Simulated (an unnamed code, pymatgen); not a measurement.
# NaCu: diffraction from a script

Aim: the powder lines of NaCu, from the structure by a short script. A made-up structure: cell and coordinates come from a PBEsol relaxation of a made-up starting structure.

Library: pymatgen 2026.9.24; kinematic powder X-ray diffraction, neutral independent atoms without anomalous dispersion, Lorentz-polarisation factor of an unpolarised beam without monochromator. For the neutron runs: kinematic powder neutron diffraction, constant wavelength, bound coherent scattering lengths of natural elements, Lorentz factor 1/(sin² θ cos θ), nuclear scattering alone.

## Run 1: Cu Kα1 X-rays, λ = 1.54056 Å

File run.py:

```python
from pymatgen.analysis.diffraction.xrd import XRDCalculator
from pymatgen.core import Lattice, Structure

s = Structure.from_spacegroup(
    "Pnma", Lattice.orthorhombic(7.70583, 3.99763, 5.62886),
    ["Cu", "Na"],
    [[0.47254, 0.75, 0.59572],
     [0.32545, 0.75, 0.10727]], tol=1e-3)
print(s.composition.formula, "|", len(s), "sites | density %.3f g/cm^3" % s.density)
calc = XRDCalculator(wavelength="CuKa1")
pat = calc.get_pattern(s, two_theta_range=(0, 55))
print("two_theta,d_spacing,intensity,reflections")
for tt, d, i, hkls in zip(pat.x, pat.d_hkls, pat.y, pat.hkls):
    if i < 0.5:
        continue
    print(f"{tt:.3f},{d:.4f},{i:.2f}," + " ".join("(" + " ".join(map(str, h["hkl"])) + ")x%d" % h["multiplicity"] for h in hkls))
```

```console
$ python run.py
```

```text
Na4 Cu4 | 8 sites | density 3.315 g/cm^3
two_theta,d_spacing,intensity,reflections
19.514,4.5453,100.00,(1 0 1)x4
23.065,3.8529,38.52,(2 0 0)x2
27.341,3.2593,11.11,(0 1 1)x4
29.737,3.0018,1.68,(1 1 1)x8
31.768,2.8144,6.10,(0 0 2)x2
32.241,2.7742,23.96,(2 1 0)x4
33.880,2.6436,11.66,(1 0 2)x4
36.064,2.4884,39.24,(2 1 1)x8
38.493,2.3368,36.47,(3 0 1)x4
39.624,2.2727,2.95,(2 0 2)x4
40.892,2.2051,72.36,(1 1 2)x8
44.892,2.0174,9.49,(3 1 1)x8
45.333,1.9988,20.88,(0 2 0)x2
45.893,1.9757,1.50,(2 1 2)x8
47.137,1.9265,4.41,(4 0 0)x2
47.907,1.8972,3.26,(3 0 2)x4
49.793,1.8297,16.14,(1 2 1)x8
49.999,1.8227,5.41,(4 0 1)x4
51.461,1.7743,8.35,(2 2 0)x4
52.699,1.7355,1.33,(4 1 0)x4
53.411,1.7140,6.14,(3 1 2)x8
53.937,1.6985,5.73,(0 1 3)x4
```

It took 1.5 s on 4 threads of AMD EPYC 7B13 (Zen 3) (shared host), peak memory 0.16 GiB.

22 lines are printed; the strongest is 101 at 19.51° (d = 4.545 Å).

## Run 2: neutrons of λ = 1.5402 Å

File run.py:

```python
from pymatgen.analysis.diffraction.neutron import NDCalculator
from pymatgen.core import Lattice, Structure

s = Structure.from_spacegroup(
    "Pnma", Lattice.orthorhombic(7.70583, 3.99763, 5.62886),
    ["Cu", "Na"],
    [[0.47254, 0.75, 0.59572],
     [0.32545, 0.75, 0.10727]], tol=1e-3)
print(s.composition.formula, "|", len(s), "sites | density %.3f g/cm^3" % s.density)
calc = NDCalculator(wavelength=1.5402)
pat = calc.get_pattern(s, two_theta_range=(5, 50))
from math import pi
print("  2theta        Q        d        I  hkl")
for tt, d, i, hkls in zip(pat.x, pat.d_hkls, pat.y, pat.hkls):
    if i >= 0.5:
        print(f"{tt:8.3f} {2 * pi / d:8.4f} {d:8.4f} {i:8.2f}  " + " ".join("(" + " ".join(map(str, h["hkl"])) + ")x%d" % h["multiplicity"] for h in hkls))
```

```console
$ python run.py
```

```text
Na4 Cu4 | 8 sites | density 3.315 g/cm^3
  2theta        Q        d        I  hkl
  19.509   1.3823   4.5453    65.88  (1 0 1)x4
  23.059   1.6308   3.8529    25.48  (2 0 0)x2
  27.334   1.9278   3.2593     6.13  (0 1 1)x4
  29.730   2.0931   3.0018     4.85  (1 1 1)x8
  31.760   2.2325   2.8144     6.70  (0 0 2)x2
  32.234   2.2649   2.7742    31.44  (2 1 0)x4
  33.872   2.3767   2.6436    17.85  (1 0 2)x4
  36.056   2.5250   2.4884    48.78  (2 1 1)x8
  38.483   2.6888   2.3368    51.03  (3 0 1)x4
  39.614   2.7647   2.2727     3.21  (2 0 2)x4
  40.882   2.8494   2.2051   100.00  (1 1 2)x8
  44.881   3.1145   2.0174    14.24  (3 1 1)x8
  45.322   3.1435   1.9988    35.40  (0 2 0)x2
  45.882   3.1802   1.9757     2.72  (2 1 2)x8
  47.125   3.2615   1.9265     5.90  (4 0 0)x2
  47.896   3.3117   1.8972     4.62  (3 0 2)x4
  49.781   3.4340   1.8297    23.20  (1 2 1)x8
  49.976   3.4466   1.8230     0.50  (1 0 3)x4
  49.987   3.4473   1.8227    11.30  (4 0 1)x4
```

It took 1.5 s on 4 threads of AMD EPYC 7B13 (Zen 3) (shared host), peak memory 0.16 GiB.

19 lines are printed; the strongest is 112 at 40.88° (d = 2.205 Å).

## Run 3: Cu Kα (mean) X-rays, λ = 1.54184 Å

Contents of sample.cif:

```cif
data_sample
_cell_length_a 7.70583
_cell_length_b 3.99763
_cell_length_c 5.62886
_cell_angle_alpha 90.0000
_cell_angle_beta 90.0000
_cell_angle_gamma 90.0000
_space_group_name_H-M_alt 'Pnma'
_space_group_IT_number 62
loop_
_space_group_symop_operation_xyz
  'x,y,z'
  '-x,-y,-z'
  '-x+1/2,-y,z+1/2'
  'x+1/2,y,-z+1/2'
  'x+1/2,-y+1/2,-z+1/2'
  '-x+1/2,y+1/2,z+1/2'
  '-x,y+1/2,-z'
  'x,-y+1/2,z'
loop_
_atom_site_label
_atom_site_type_symbol
_atom_site_fract_x
_atom_site_fract_y
_atom_site_fract_z
_atom_site_occupancy
  Cu1 Cu 0.47254 0.750000 0.59572 1
  Na1 Na 0.32545 0.750000 0.10727 1
```

run.py:

```python
from pymatgen.analysis.diffraction.xrd import XRDCalculator
from pymatgen.io.cif import CifParser

s = CifParser("sample.cif", occupancy_tolerance=1.01).parse_structures(primitive=False)[0]
print(s.composition.formula, "|", len(s), "sites | density %.3f g/cm^3" % s.density)
calc = XRDCalculator(wavelength="CuKa")
pat = calc.get_pattern(s, two_theta_range=(5, 55))
rows = sorted(zip(pat.y, pat.x, pat.d_hkls, pat.hkls), key=lambda r: -r[0])[:25]
print("the strongest lines\n     I   2theta       d  hkl")
for i, tt, d, hkls in rows:
    print("%6.1f %8.3f %7.4f  " % (i, tt, d) + " ".join("(" + " ".join(map(str, h["hkl"])) + ")x%d" % h["multiplicity"] for h in hkls))
```

```console
$ python run.py
```

```text
Na4 Cu4 | 8 sites | density 3.315 g/cm^3
the strongest lines
     I   2theta       d  hkl
 100.0   19.530  4.5453  (1 0 1)x4
  72.3   40.927  2.2051  (1 1 2)x8
  39.2   36.095  2.4884  (2 1 1)x8
  38.5   23.084  3.8529  (2 0 0)x2
  36.5   38.526  2.3368  (3 0 1)x4
  24.0   32.269  2.7742  (2 1 0)x4
  20.9   45.373  1.9988  (0 2 0)x2
  16.1   49.838  1.8297  (1 2 1)x8
  11.7   33.909  2.6436  (1 0 2)x4
  11.1   27.364  3.2593  (0 1 1)x4
   9.5   44.932  2.0174  (3 1 1)x8
   8.3   51.507  1.7743  (2 2 0)x4
   6.1   53.459  1.7140  (3 1 2)x8
   6.1   31.795  2.8144  (0 0 2)x2
   5.7   53.986  1.6985  (0 1 3)x4
   5.4   50.044  1.8227  (4 0 1)x4
   4.4   47.178  1.9265  (4 0 0)x2
   3.3   47.950  1.8972  (3 0 2)x4
   2.9   39.658  2.2727  (2 0 2)x4
   1.7   29.763  3.0018  (1 1 1)x8
   1.5   45.934  1.9757  (2 1 2)x8
   1.3   52.747  1.7355  (4 1 0)x4
   0.4   50.033  1.8230  (1 0 3)x4
   0.1   54.388  1.6869  (2 0 3)x4
   0.0   28.065  3.1794  (2 0 1)x4
```

Time and hardware: 1.6 s on 4 threads of AMD EPYC 7B13 (Zen 3), on a shared host, peak memory 0.18 GiB.

25 lines are printed; the strongest is 101 at 19.53° (d = 4.545 Å).

**Reading.** The cell of run 1 is orthorhombic, Pnma. In the true structure no condition holds for general hkl: the lattice is primitive. Further conditions: 0kl: k+l=2n; hk0: h=2n (conditions on zones mark glide planes, those on rows screw axes). Absences alone leave Pn2_1a and Pnma; intensities must choose among them.

[Logs are printed without paths, hosts, clocks, repeated set-up lines and the standing remarks that a program may print on its own settings, such as how far it seeks lower states.]

[A formula made up here can match a known compound.]
